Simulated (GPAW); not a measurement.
Planning a run of GPAW 26.7.0 on HfS2 (2H monolayer). The input:

```python
import json
import numpy as np
from gpaw.mpi import world
from ase import Atoms
from gpaw import GPAW, PW, FermiDirac

atoms = Atoms(['Hf', 'S', 'S'],
    cell=[[3.5419865593, 0.0000000000, 0.0000000000],
      [-1.7709932796, 3.0674503402, 0.0000000000],
      [0.0000000000, 0.0000000000, 14.6000000000]],
    scaled_positions=[[0.3333333333, 0.6666666667, 0.5000000000],
      [0.6666666667, 0.3333333333, 0.6074086931],
      [0.6666666667, 0.3333333333, 0.3925913069]],
    pbc=(True, True, False))
calc = GPAW(mode=PW(450),
    xc='GLLBSC',
    kpts={'size': (12, 12, 1), 'gamma': True},
    occupations=FermiDirac(0.001),
    nbands=-7,
    convergence={'bands': -3},
    maxiter=120,
    txt='gllbsc.txt')
atoms.calc = calc
atoms.get_potential_energy()
homo, lumo = calc.get_homo_lumo()
response = calc.hamiltonian.xc.response
dxc_pot = response.calculate_discontinuity_potential(homo, lumo)
ks_gap, dxc = response.calculate_discontinuity(dxc_pot)
res = {'ks_gap': ks_gap, 'dxc': dxc}

if world.rank == 0:
    with open('result.json', 'w') as f:
        json.dump(res, f, default=lambda x: x.tolist())
```

```sh
mpirun -n 8 gpaw python run.py
```

The stored states that it reads are on a 12×12×1 mesh. The cell holds 3 atoms: 1 Hf and 2 S. Its edges and angles: a = 3.542 Å, b = 3.542 Å, c = 14.600 Å, α = 90.0°, β = 90.0°, γ = 120.0°. Vacuum lies along c.

Q: How long will it take on 8 MPI ranks of Arm Neoverse V1, shared host, and how much memory?

It took 16 s; on shared hardware allow 8.2 s to 33 s. Peak host memory was 1.3 GiB.

[Paths, hosts, dates, memory and timing lines, banners, echoed tables and standing remarks are left out of the program output.]

[Logs are printed without paths, hosts, clocks, repeated set-up lines and the standing remarks that a program may print on its own settings, such as how far it seeks lower states.]

[Runs of the session that timed out or met a known fault of the program may be left out.]

[Hosts, paths, dates, database ids (printed as entryN), source tags and the programs' standing remarks are cut or masked in the printed files.]
